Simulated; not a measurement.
**Fe(100) / 5.5 Å vacuum / Au(100) under bias**

Do two unlike metals across vacuum rectify? Test case: Fe(100) / 5.5 Å vacuum / Au(100).

Program: an electronic-structure code. Level of theory: plane-wave DFT, PBE, PAW files, collinear spin; density and current solved under bias between two reservoirs (Landauer), atoms on ideal sites; PAW set soft_1, in the first sound run; inputs show where later runs differ. Results are calculated unless marked as measured.

## 1. The starting structure

The cell holds 29 atoms: 17 Fe and 12 Au. Cell: a = 2.866 Å, b = 2.866 Å, c = 65.133 Å, α = 90.0°, β = 90.0°, γ = 90.0°. It derives from Fe and Au. Regions: left lead, 17 atoms (17 Fe); right lead, 12 atoms (12 Au). Vacuum lies along c.

## 2. Current against voltage

The density is solved on a 7×7 mesh with one point along the slab's normal, since vacuum closes the cell; the transmission takes a finer 14×14 mesh, because tunnelling weighs small parts of the zone. The current is taken at 300 K, and the energy step of 0.036 eV resolves that Fermi function; the density is filled with the wider smearing of 0.1 eV, which the coarser mesh needs. The outer part of each lead acts as a reservoir. Both signs of the bias are run because the two electrodes differ.

input.yaml

```yaml
crystal:
  lattice:
    - [2.8665, 0.0, 0.0]
    - [0.0, 2.8665, 0.0]
    - [0.0, 0.0, 65.1332795207]
  atoms:
    - { symbol: Fe, position: [0.0, 0.0, 0.1074719414], spin: 3.0 }
    - { symbol: Fe, position: [0.5, 0.5, 0.1294768214], spin: 3.0 }
    - { symbol: Fe, position: [0.0, 0.0, 0.1514817014], spin: 3.0 }
    - { symbol: Fe, position: [0.5, 0.5, 0.1734865814], spin: 3.0 }
    - { symbol: Fe, position: [0.0, 0.0, 0.1954914614], spin: 3.0 }
    - { symbol: Fe, position: [0.5, 0.5, 0.2174963414], spin: 3.0 }
    - { symbol: Fe, position: [0.0, 0.0, 0.2395012214], spin: 3.0 }
    - { symbol: Fe, position: [0.5, 0.5, 0.2615061014], spin: 3.0 }
    - { symbol: Fe, position: [0.0, 0.0, 0.2835109814], spin: 3.0 }
    - { symbol: Fe, position: [0.5, 0.5, 0.3055158614], spin: 3.0 }
    - { symbol: Fe, position: [0.0, 0.0, 0.3275207414], spin: 3.0 }
    - { symbol: Fe, position: [0.5, 0.5, 0.3495256214], spin: 3.0 }
    - { symbol: Fe, position: [0.0, 0.0, 0.3715305014], spin: 3.0 }
    - { symbol: Fe, position: [0.5, 0.5, 0.3935353814], spin: 3.0 }
    - { symbol: Fe, position: [0.0, 0.0, 0.4155402614], spin: 3.0 }
    - { symbol: Fe, position: [0.5, 0.5, 0.4375451414], spin: 3.0 }
    - { symbol: Fe, position: [0.0, 0.0, 0.4595500214], spin: 3.0 }
    - { symbol: Au, position: [0.0, 0.0, 0.5439922611] }
    - { symbol: Au, position: [0.5, 0.5, 0.5756773336] }
    - { symbol: Au, position: [0.0, 0.0, 0.6073624061] }
    - { symbol: Au, position: [0.5, 0.5, 0.6390474786] }
    - { symbol: Au, position: [0.0, 0.0, 0.6707325511] }
    - { symbol: Au, position: [0.5, 0.5, 0.7024176236] }
    - { symbol: Au, position: [0.0, 0.0, 0.7341026961] }
    - { symbol: Au, position: [0.5, 0.5, 0.7657877686] }
    - { symbol: Au, position: [0.0, 0.0, 0.7974728411] }
    - { symbol: Au, position: [0.5, 0.5, 0.8291579136] }
    - { symbol: Au, position: [0.0, 0.0, 0.8608429861] }
    - { symbol: Au, position: [0.5, 0.5, 0.8925280586] }
magnetization:
  spin_polarized: true
kpoints:
  mp_grid: { grid: [7, 7, 1] }
hamiltonian:
  xc: pbe
  pseudopotentials: { kind: paw, paw: { folder: soft_1 } }
scf:
  occupations: { method: fermi_dirac, width: 0.1 }
  max_iter: 80
output:
  current_voltage:
    leads: [[7, 9], [22, 24]]
    bias: [0.8, -0.8, 1.6, -1.6]
    kmesh: [14, 14]
    de: 0.036
    electrode_ends: [16, 17]
  write_potential: true
  write_density: true
  volumetric_format: npy
  elf: true
```

Started as:

```sh
$ dft run input.yaml --threads 4 --pin off --max-ram 15360MiB --backend cpu --events-out ev --progress --plain --runs-dir out
```

Numbers of over 12 decimals in the logs are rounded to 6 here.

The program printed:

```text
Engine: dft, aarch64-unknown-linux-gnu
Pseudopotentials: kind: paw
Pseudopotential: Fe, paw, valence charge 16, recommended cutoff 420 eV (normal), soft_1/Fe.paw
Pseudopotential: Au, paw, valence charge 19, recommended cutoff 420 eV (normal), soft_1/Au.paw
Functional definition: PBE
  parameter kappa = 0.804
  parameter beta = 0.066725
  exchange = pbe_x(kappa = kappa, mu = beta*pi^2/3)
  correlation = pbe_c(beta = beta)
Crystal: 29 atoms, lattice volume = 535.189 Å³
Basis set: ecut = 420 eV, 10437 PW (Γ)
Bands: 331, of which v1, the nominal top of the filled ones, is band 250 counted from 1 (249 counted from 0)
Symmetry: 8 space group operations
Space group: P4mm (ITA 99), of the structure as read, at distance tolerance 8.1e-5 Å
Magnetic group: BNS 99.163 (UNI 823), of the structure as read, at distance tolerance 8.1e-5 Å
k-points: 10 of 49
Non-local potential: Fe, projectors of the file, l = 0: 3, l = 1: 2, l = 2: 3, l = 3: 1
Non-local potential: Au, projectors of the file, l = 0: 3, l = 1: 2, l = 2: 2, l = 3: 1
PAW form: soft (Blöchl's): semilocal exchange-correlation on the pseudo side does not see the compensation charge
PAW one-centre angular grid: Fe, 590 points (default); XC on 64 Gauss nodes
PAW one-centre angular grid: Au, 590 points (default); XC on 64 Gauss nodes
Starting moments: Σ|m| = 51 μB on 17 of 29 sites
Initial wavefunctions: pseudopotential atomic-orbital guess
Functional: x = pbe(κ = 0.804, μ = 0.219515), c = pbe(β = 0.066725)
SCF iter   1: F=—  HF=-233982.703391 eV  |F-HF|=—  |Δ(HF+E_count)|=         —  Δρ=6.84e-2 (↑5.64e-2 ↓6.84e-2)  dr2=1.41e4  dr2_m=4.21e0  M=39.848 μB ∫|m|=40.466 μB  β_m=0.30  ethr=3.10e-3  ⟨swp⟩=6.5  Hψ=26025  notcnv=0  defer=451
Mixer restart at iter 1: flushing history
preconditioner: auto → LDOS  [metal: Δε(μ)=0.002 eV  Ē_g=7.979 eV  σ=0.100 eV  W_gap=0.01  n_scr=186 (ndim 8)  ℏωp=26.3 eV  f_vac=0.218  D(μ)=41.96/eV (n_scr^D=510)]
spin=Collinear: LDOS preconditioning applied to the charge; magnetization (m = ρ↑ − ρ↓) channel mixes plain (no charge-response kernel on spin).
SCF iter   2: F=—  HF=-233968.968420 eV  |F-HF|=—  |Δ(HF+E_count)|=    1.37e1  Δρ=4.26e-2 (↑3.94e-2 ↓4.26e-2)  dr2=4.16e3  dr2_m=7.29e-1  M=42.427 μB ∫|m|=43.471 μB  β_m=0.35  ethr=3.10e-3  ⟨swp⟩=2.5  Hψ=12114  notcnv=0  defer=825
SCF iter   3: F=—  HF=-233976.012355 eV  |F-HF|=—  |Δ(HF+E_count)|=    7.04e0  Δρ=1.82e-2 (↑1.31e-2 ↓1.82e-2)  dr2=8.04e2  dr2_m=4.15e-1  M=41.281 μB ∫|m|=42.828 μB  β_m=0.35  ethr=3.10e-3  ⟨swp⟩=2.9  Hψ=10852  notcnv=0  defer=852
SCF iter   4: F=—  HF=-233978.570892 eV  |F-HF|=—  |Δ(HF+E_count)|=    2.56e0  Δρ=1.10e-2 (↑7.23e-3 ↓1.10e-2)  dr2=1.17e2  dr2_m=1.67e-1  M=40.752 μB ∫|m|=42.665 μB  β_m=0.56  ethr=3.10e-3  ⟨swp⟩=1.8  Hψ=8024  notcnv=0  defer=854
SCF iter   5: F=—  HF=-233979.688013 eV  |F-HF|=—  |Δ(HF+E_count)|=    1.12e0  Δρ=1.15e-2 (↑1.15e-2 ↓6.59e-3)  dr2=2.48e1  dr2_m=9.25e-2  M=39.815 μB ∫|m|=41.938 μB  β_m=0.56  ethr=3.10e-3  ⟨swp⟩=2.2  Hψ=8180  notcnv=0  defer=849
SCF iter   6: F=—  HF=-233979.476764 eV  |F-HF|=—  |Δ(HF+E_count)|=   2.11e-1  Δρ=6.78e-3 (↑6.78e-3 ↓6.40e-3)  dr2=4.40e1  dr2_m=3.71e-2  M=39.803 μB ∫|m|=41.856 μB  β_m=0.56  ethr=3.10e-3  ⟨swp⟩=2.0  Hψ=8198  notcnv=0  defer=841
SCF iter   7: F=—  HF=-233979.455345 eV  |F-HF|=—  |Δ(HF+E_count)|=   2.14e-2  Δρ=2.48e-3 (↑1.76e-3 ↓2.48e-3)  dr2=9.10e0  dr2_m=6.44e-3  M=40.149 μB ∫|m|=42.149 μB  β_m=0.65  ethr=3.10e-3  ⟨swp⟩=2.0  Hψ=7157  notcnv=0  defer=839
SCF iter   8: F=—  HF=-233979.445746 eV  |F-HF|=—  |Δ(HF+E_count)|=   9.60e-3  Δρ=1.20e-3 (↑8.95e-4 ↓1.20e-3)  dr2=2.04e0  dr2_m=1.59e-3  M=40.239 μB ∫|m|=42.221 μB  β_m=0.61  ethr=1.82e-3  ⟨swp⟩=1.4  Hψ=7707  notcnv=0  defer=837
SCF iter   9: F=—  HF=-233979.432790 eV  |F-HF|=—  |Δ(HF+E_count)|=   1.30e-2  Δρ=4.50e-4 (↑4.36e-4 ↓4.50e-4)  dr2=3.12e-1  dr2_m=3.16e-4  M=40.273 μB ∫|m|=42.254 μB  β_m=0.48  ethr=4.07e-4  ⟨swp⟩=1.9  Hψ=7341  notcnv=0  defer=841
SCF iter  10: F=—  HF=-233979.427955 eV  |F-HF|=—  |Δ(HF+E_count)|=   4.84e-3  Δρ=1.40e-4 (↑1.40e-4 ↓1.27e-4)  dr2=1.93e-3  dr2_m=4.38e-5  M=40.292 μB ∫|m|=42.274 μB  β_m=0.49  ethr=6.25e-5  ⟨swp⟩=2.0  Hψ=8263  notcnv=0  defer=841
SCF iter  11: F=—  HF=-233979.428171 eV  |F-HF|=—  |Δ(HF+E_count)|=   2.16e-4  Δρ=1.19e-4 (↑1.19e-4 ↓7.53e-5)  dr2=6.47e-4  dr2_m=3.12e-5  M=40.292 μB ∫|m|=42.279 μB  β_m=0.54  ethr=3.86e-7  ⟨swp⟩=2.0  Hψ=9211  notcnv=0  defer=841
SCF iter  12: F=—  HF=-233979.428301 eV  |F-HF|=—  |Δ(HF+E_count)|=   1.30e-4  Δρ=6.21e-5 (↑6.21e-5 ↓3.76e-5)  dr2=5.90e-5  dr2_m=7.38e-6  M=40.293 μB ∫|m|=42.284 μB  β_m=0.52  ethr=1.29e-7  ⟨swp⟩=1.7  Hψ=7476  notcnv=0  defer=842
SCF iter  13: F=—  HF=-233979.428307 eV  |F-HF|=—  |Δ(HF+E_count)|=   5.42e-6  Δρ=1.80e-5 (↑1.27e-5 ↓1.80e-5)  dr2=2.79e-5  dr2_m=4.85e-7  M=40.290 μB ∫|m|=42.285 μB  β_m=0.58  ethr=1.18e-8  ⟨swp⟩=2.4  Hψ=9621  notcnv=0  defer=842
SCF iter  14: F=—  HF=-233979.428310 eV  |F-HF|=—  |Δ(HF+E_count)|=   3.22e-6  Δρ=1.21e-5 (↑1.21e-5 ↓6.96e-6)  dr2=2.11e-5  dr2_m=1.96e-7  M=40.291 μB ∫|m|=42.284 μB  β_m=0.51  ethr=5.58e-9  ⟨swp⟩=1.8  Hψ=7746  notcnv=0  defer=842
SCF iter  15: F=—  HF=-233979.428310 eV  |F-HF|=—  |Δ(HF+E_count)|=   1.34e-7  Δρ=5.53e-6 (↑5.53e-6 ↓4.45e-6)  dr2=3.51e-6  dr2_m=5.69e-8  M=40.290 μB ∫|m|=42.284 μB  β_m=0.48  ethr=4.23e-9  ⟨swp⟩=1.5  Hψ=6858  notcnv=0  defer=842
SCF iter  16: F=—  HF=-233979.428310 eV  |F-HF|=—  |Δ(HF+E_count)|=   1.41e-7  Δρ=3.86e-6 (↑3.86e-6 ↓1.65e-6)  dr2=3.26e-7  dr2_m=2.32e-8  M=40.290 μB ∫|m|=42.284 μB  β_m=0.58  ethr=7.02e-10  ⟨swp⟩=1.8  Hψ=8214  notcnv=0  defer=842
SCF iter  17: F=—  HF=-233979.428310 eV  |F-HF|=—  |Δ(HF+E_count)|=   9.06e-8  Δρ=1.82e-6 (↑1.39e-6 ↓1.82e-6)  dr2=2.93e-7  dr2_m=5.71e-9  M=40.290 μB ∫|m|=42.284 μB  β_m=0.51  ethr=6.53e-11  ⟨swp⟩=2.1  Hψ=9263  notcnv=0  defer=842
SCF iter  18: F=—  HF=-233979.428310 eV  |F-HF|=—  |Δ(HF+E_count)|=  6.11e-10  Δρ=1.20e-6 (↑1.20e-6 ↓6.12e-7)  dr2=4.91e-8  dr2_m=2.45e-9  M=40.290 μB ∫|m|=42.284 μB  β_m=0.46  ethr=5.86e-11  ⟨swp⟩=1.9  Hψ=7496  notcnv=0  defer=842
SCF iter  19: F=-233979.428310 eV  HF=-233979.428310 eV  |F-HF|=5.09e-8  |Δ(HF+E_count)|=  2.91e-10  Δρ=6.61e-7 (↑6.39e-7 ↓6.61e-7)  dr2=5.22e-8  dr2_m=9.67e-10  M=40.290 μB ∫|m|=42.284 μB  ethr=9.82e-12  ⟨swp⟩=13.1  Hψ=34040  notcnv=0
SCF 1 converged in 19 iterations: F = -233979.428310 eV  dr2 = 5.22e-8
  greatest PAW one-centre occupation: 1.001 electrons in one spin orbital (limit 2), on the Fe atom at site 16 (counted from 0), in its partial waves of l = 1
bias +0 V, iteration  1: dr2 3.53e-1 eV, mean Fermi level 13.3851 eV
bias +0 V, iteration  2: dr2 1.62e-1 eV, mean Fermi level 13.3880 eV
bias +0 V, iteration  3: dr2 9.88e-3 eV, mean Fermi level 13.3892 eV
bias +0 V, iteration  4: dr2 1.23e-3 eV, mean Fermi level 13.3917 eV
bias +0 V, iteration  5: dr2 1.48e-3 eV, mean Fermi level 13.3908 eV
bias +0 V, iteration  6: dr2 1.97e-4 eV, mean Fermi level 13.3921 eV
bias +0 V, iteration  7: dr2 2.35e-4 eV, mean Fermi level 13.3916 eV
bias +0 V, iteration  8: dr2 5.97e-5 eV, mean Fermi level 13.3917 eV
bias +0 V, iteration  9: dr2 1.09e-4 eV, mean Fermi level 13.3916 eV
bias +0 V, iteration 10: dr2 1.18e-4 eV, mean Fermi level 13.3918 eV
bias +0 V, iteration 11: dr2 2.40e-5 eV, mean Fermi level 13.3916 eV
bias +0 V, iteration 12: dr2 1.58e-6 eV, mean Fermi level 13.3916 eV
bias +0 V, iteration 13: dr2 7.23e-7 eV, mean Fermi level 13.3916 eV
bias +0 V, iteration 14: dr2 4.76e-8 eV, mean Fermi level 13.3916 eV
bias +0.8 V, iteration  1: dr2 3.65e2 eV, mean Fermi level 13.1237 eV
bias +0.8 V, iteration  2: dr2 7.29e1 eV, mean Fermi level 13.2476 eV
bias +0.8 V, iteration  3: dr2 1.18e0 eV, mean Fermi level 13.3755 eV
bias +0.8 V, iteration  4: dr2 1.62e-1 eV, mean Fermi level 13.3814 eV
bias +0.8 V, iteration  5: dr2 1.27e-2 eV, mean Fermi level 13.3940 eV
bias +0.8 V, iteration  6: dr2 2.22e-3 eV, mean Fermi level 13.3844 eV
bias +0.8 V, iteration  7: dr2 2.48e-3 eV, mean Fermi level 13.3896 eV
bias +0.8 V, iteration  8: dr2 1.03e-3 eV, mean Fermi level 13.3869 eV
bias +0.8 V, iteration  9: dr2 1.39e-3 eV, mean Fermi level 13.3869 eV
bias +0.8 V, iteration 10: dr2 6.93e-5 eV, mean Fermi level 13.3866 eV
bias +0.8 V, iteration 11: dr2 1.25e-5 eV, mean Fermi level 13.3867 eV
bias +0.8 V, iteration 12: dr2 7.35e-7 eV, mean Fermi level 13.3866 eV
bias +0.8 V, iteration 13: dr2 1.18e-6 eV, mean Fermi level 13.3866 eV
bias +0.8 V, iteration 14: dr2 6.21e-7 eV, mean Fermi level 13.3866 eV
bias +0.8 V, iteration 15: dr2 4.43e-7 eV, mean Fermi level 13.3866 eV
bias +0.8 V, iteration 16: dr2 7.26e-8 eV, mean Fermi level 13.3866 eV
bias -0.8 V, iteration  1: dr2 2.78e-2 eV, mean Fermi level 13.3962 eV
bias -0.8 V, iteration  2: dr2 9.27e-3 eV, mean Fermi level 13.3940 eV
bias -0.8 V, iteration  3: dr2 2.16e-4 eV, mean Fermi level 13.3945 eV
bias -0.8 V, iteration  4: dr2 6.24e-4 eV, mean Fermi level 13.3952 eV
bias -0.8 V, iteration  5: dr2 2.37e-3 eV, mean Fermi level 13.3927 eV
bias -0.8 V, iteration  6: dr2 4.91e-4 eV, mean Fermi level 13.3941 eV
bias -0.8 V, iteration  7: dr2 5.51e-5 eV, mean Fermi level 13.3936 eV
bias -0.8 V, iteration  8: dr2 5.00e-5 eV, mean Fermi level 13.3942 eV
bias -0.8 V, iteration  9: dr2 1.19e-5 eV, mean Fermi level 13.3942 eV
bias -0.8 V, iteration 10: dr2 2.46e-6 eV, mean Fermi level 13.3940 eV
[...]
bias -1.6 V, iteration  8: dr2 1.49e-4 eV, mean Fermi level 13.3993 eV
bias -1.6 V, iteration  9: dr2 3.53e-5 eV, mean Fermi level 13.3993 eV
bias -1.6 V, iteration 10: dr2 2.96e-5 eV, mean Fermi level 13.3990 eV
bias -1.6 V, iteration 11: dr2 2.57e-5 eV, mean Fermi level 13.3991 eV
bias -1.6 V, iteration 12: dr2 1.00e-5 eV, mean Fermi level 13.3991 eV
bias -1.6 V, iteration 13: dr2 4.40e-6 eV, mean Fermi level 13.3991 eV
bias -1.6 V, iteration 14: dr2 2.17e-6 eV, mean Fermi level 13.3990 eV
bias -1.6 V, iteration 15: dr2 9.01e-7 eV, mean Fermi level 13.3991 eV
bias -1.6 V, iteration 16: dr2 2.18e-7 eV, mean Fermi level 13.3990 eV
bias -1.6 V, iteration 17: dr2 2.01e-7 eV, mean Fermi level 13.3990 eV
bias -1.6 V, iteration 18: dr2 1.10e-7 eV, mean Fermi level 13.3990 eV
bias -1.6 V, iteration 19: dr2 2.41e-8 eV, mean Fermi level 13.3990 eV
transmission: 255 of 2520 steps passed
transmission: 504 of 2520 steps passed
[...]
transmission: 2664 of 2664 steps passed
WARN: The output density's exchange-correlation potential varies sharply where the density is thin. Do not read a vacuum level from v_tot or v_xc, or from such a field of the output density. On a cell that repeats whose density bears no net charge and no dipole along the vacuum's axis use v_es (v_loc + v_h of the components); under efield.dipole_correction with no amplitude use v_es + v_field, which holds any externa [...]
SCF converged after 19 iterations
Magnetization: 40.2902 μB (270.1451 up, 229.8549 down)
Absolute magnetization: 42.2856 μB (∫|ρ↑−ρ↓|, with the PAW one-centre terms)
Spin contamination: 0.8697 ħ² per cell (⟨S²⟩ above its minimum at these occupations)
Per-site moments (μB) at R_I (Å): [(2.985609, 1.024016), (2.414816, 1.024016), (2.413240, 1.024016), (2.292486, 1.024016), (2.296029, 1.024016), (2.275725, 1.024016), (2.279185, 1.024016), (2.271224, 1.024016), (2.275459, 1.024016), (2.271233, 1.024016), (2.278935, 1.024016), (2.276090, 1.024016), (2.295788, 1.024016), (2.292364, 1.024016), (2.412579, 1.024016), (2.412911, 1.024016), (2.994555, 1.024016), (0.00027992 [...]
Free energy (F): -233979.428310 eV
Harris-Foulkes:  -233979.428310 eV  (|F-HF|=5.09e-8)
Internal energy: -233978.745075 eV  (E = F + TS)
E sigma→0 (E₀):  -233979.086693 eV
Entropy (-TS):   -0.683235 eV (-23.560 meV/atom)
Fermi energy:    13.379613 eV
--- Per-component energies (eV) ---
  E_band       = -9087.632612
  E_kinetic    = 12534.965662
  E_local      = -987278.359324  (includes V_loc(G=0)·N_el)
  E_nonlocal   = 6107.679605
  E_hartree    = 487689.291163
  E_xc         = -4454.877289
  E_vxc        = -5540.592213  (∫ρ·V_xc dr)
  E_paw        = -140277.323421  (= ΣΔE_a)
  E_vpaw       = -10290.044916  (= ΣTr[D̂ρ^β])
  E_aug_tail   = 0.002244  (compensation charges beyond the density's cutoff)
  E_ewald      = 391699.876285
  E_smearing   = -0.683235  (= −TS)
  E_closure    = -0.000000  (closes the sum)
  Σ components = -233979.428310   (vs F -233979.428310, Δ=0.00e0)
--- Band table (eV; the first three rows and the last of 20) ---
  k-point 0 ↑: bands = [... 246 lower, 11.9094, 11.9094, 11.9345, 12.0193, 12.1472, 12.1705, 12.1705, 12.1731, ... 77 higher]
  k-point 1 ↑: bands = [... 246 lower, 12.0565, 12.0732, 12.0938, 12.1022, 12.1353, 12.1479, 12.2406, 12.3217, ... 77 higher]
  k-point 2 ↑: bands = [... 246 lower, 12.0843, 12.0949, 12.1097, 12.1700, 12.1789, 12.1841, 12.2364, 12.2453, ... 77 higher]
  k-point 9 ↓: bands = [... 246 lower, 15.3143, 15.3343, 15.3370, 15.3440, 15.3535, 15.3554, 15.3565, 15.3618, ... 77 higher]
--- Current–voltage curve ---
  leads      : [7, 9] from 7.00 to 29.93 and [22, 24] from 35.43 to 58.13 Å, reservoirs outside 21.59 and 43.69
  electrodes : end at 29.93 and 35.43 Å
  density    : 357 bands, filled at a thermal energy of 1.000e-1 eV; current at 300 K
  bias (V)   current (A)   every other point   every other energy   edges, levels   drop (V)   electrons moved   misfit (meV)   iterations
        +0      0.0000e0            0.0000e0             0.0000e0        0.0000e0     +0.000            0.00e0          171.0   14
      +0.8     9.6937e-7           8.5387e-7            9.7144e-7       4.8550e-9     +0.787           1.28e-2          174.2   16
      -0.8    -1.7417e-6          -1.2522e-6           -1.7371e-6       9.9656e-9     -0.786          -1.13e-2          167.3   14
      +1.6     1.7109e-6           1.4506e-6            1.7101e-6       9.9561e-8     +1.574           2.56e-2          182.2   12
      -1.6    -3.6533e-6          -3.2244e-6           -3.5925e-6       1.3567e-7     -1.569          -2.37e-2          161.5   19
  At 0 V the conductance is 1.6576e-6 S, 2.0173e13 S/m².
```

Elapsed: 75 min, on 4 threads of Arm Neoverse V1, shared host; peak memory 6.5 GiB; 4.6 h of CPU time.

The column dr2 measures how far the density is from self-consistency, as an energy; F and HF (Harris–Foulkes) agree once it is small.

This step gave:

```
free energy                 : -233979.4283 eV
energy at zero smearing     : -233979.0867 eV
Fermi energy                : 13.38 eV
magnetization               : 40.29 μB
absolute magnetization      : 42.29 μB
conductance at 0 V          : 2.02e13 S/m²
conductance at 0 V per cell : 0.02139 G₀
current at 0.8 V            : 9.69e-7 A
voltage drop at 0.8 V       : 0.7867 V
current at -0.8 V           : -1.74e-6 A
voltage drop at -0.8 V      : -0.7862 V
current at 1.6 V            : 1.71e-6 A
voltage drop at 1.6 V       : 1.574 V
current at -1.6 V           : -3.65e-6 A
voltage drop at -1.6 V      : -1.569 V
cell area                   : 8.217 Å²
```

Cell area 8.217 Å². Table of current through one cell by bias:

```csv
bias (V),I (μA),current ampere up (μA),current_ampere down (μA)
-1.60,-3.65,-1.45,-2.21
-0.80,-1.74,-0.674,-1.07
0.00,0,0,0
0.80,0.969,0.609,0.360
1.60,1.71,1.07,0.637
```

Curves for up to five of the biases; the window between the two Fermi levels is ±V/2. Transmission per spin, zone mean, spin up against energy, zero at the mean Fermi level; read off at these points:

```csv
energy (eV),0 V,0.8 V,-0.8 V,1.6 V,-1.6 V
-1.00,-,-,-,0.0364,0.0125
-0.90,-,-,-,0.0542,0.0143
-0.80,-,-,-,0.00552,0.0145
-0.70,-,-,-,0.00953,0.0148
-0.60,-,0.0105,0.0133,0.00667,0.0155
-0.50,-,0.0108,0.0141,0.00723,0.0166
-0.40,-,0.0121,0.0157,0.00609,0.0181
-0.30,-,0.0137,0.0167,0.00763,0.0183
-0.20,0.0176,0.0154,0.0180,0.0140,0.0199
-0.10,0.0192,0.0180,0.0202,0.0141,0.0200
0.00,0.0207,0.0202,0.0227,0.0157,0.0222
0.10,0.0221,0.0215,0.0233,0.0180,0.0236
0.18,0.0251,0.0229,0.0243,0.0198,0.0250
0.20,0.0237,0.0236,0.0256,0.0204,0.0253
0.30,-,0.0258,0.0286,0.0230,0.0275
0.40,-,0.0275,0.0290,0.0267,0.0290
0.50,-,0.0296,0.0315,0.0259,0.0309
0.60,-,0.0311,0.0337,0.0274,0.0329
0.70,-,-,-,0.0303,0.0344
0.80,-,-,-,0.0335,0.0375
0.90,-,-,-,0.0352,0.0400
1.00,-,-,-,0.0328,0.0425
```

Curves for up to five of the biases; the window between the two Fermi levels is ±V/2. Transmission per spin, zone mean, spin down against energy, zero at the mean Fermi level; read off at these points:

```csv
energy (eV),0 V,0.8 V,-0.8 V,1.6 V,-1.6 V
-1.080,-,-,-,0.00141,0.00461
-1.008,-,-,-,6.9e-4,0.00467
-0.900,-,-,-,6.4e-4,0.00243
-0.828,-,-,-,0.00106,0.00286
-0.720,-,-,-,0.00132,0.0231
-0.648,-,0.00236,0.0113,0.00119,0.0103
-0.576,-,0.00251,0.00412,0.00125,0.00532
-0.468,-,0.00458,0.00285,0.00213,0.0139
-0.396,-,0.00480,0.00966,0.00195,0.0210
-0.288,0.00827,0.00863,0.0209,0.00414,0.0314
-0.252,0.0122,0.00834,0.0126,0.00298,0.0305
-0.216,0.00696,0.0104,0.00745,0.00339,0.0462
-0.144,0.00510,0.0106,0.0113,0.00353,0.0522
-0.036,0.00595,0.0122,0.0280,0.00591,0.0496
0.000,0.0208,0.0139,0.0330,0.00629,0.0521
0.036,0.0309,0.0117,0.0360,0.00782,0.0577
0.144,0.0445,0.0119,0.0315,0.0114,0.0528
0.216,0.0125,0.00910,0.0609,0.0141,0.0523
0.288,0.0321,0.00777,0.0557,0.0153,0.0727
0.396,-,0.0452,0.0627,0.0188,0.0515
0.468,-,0.0383,0.0730,0.0190,0.0378
0.576,-,0.0180,0.0645,0.0169,0.0255
0.648,-,0.0427,0.0766,0.0125,0.0225
0.720,-,-,-,0.0163,0.0175
0.828,-,-,-,0.0590,0.0121
0.900,-,-,-,0.0443,0.00894
1.008,-,-,-,0.0118,0.0133
1.080,-,-,-,0.0227,0.0185
```

[end of part 1 of 2]

[Logs are printed without paths, hosts, clocks, repeated set-up lines and the standing remarks that a program may print on its own settings, such as how far it seeks lower states.]

[Hosts, paths, dates, database ids (printed as entryN), source tags and the programs' standing remarks are cut or masked in the printed files.]
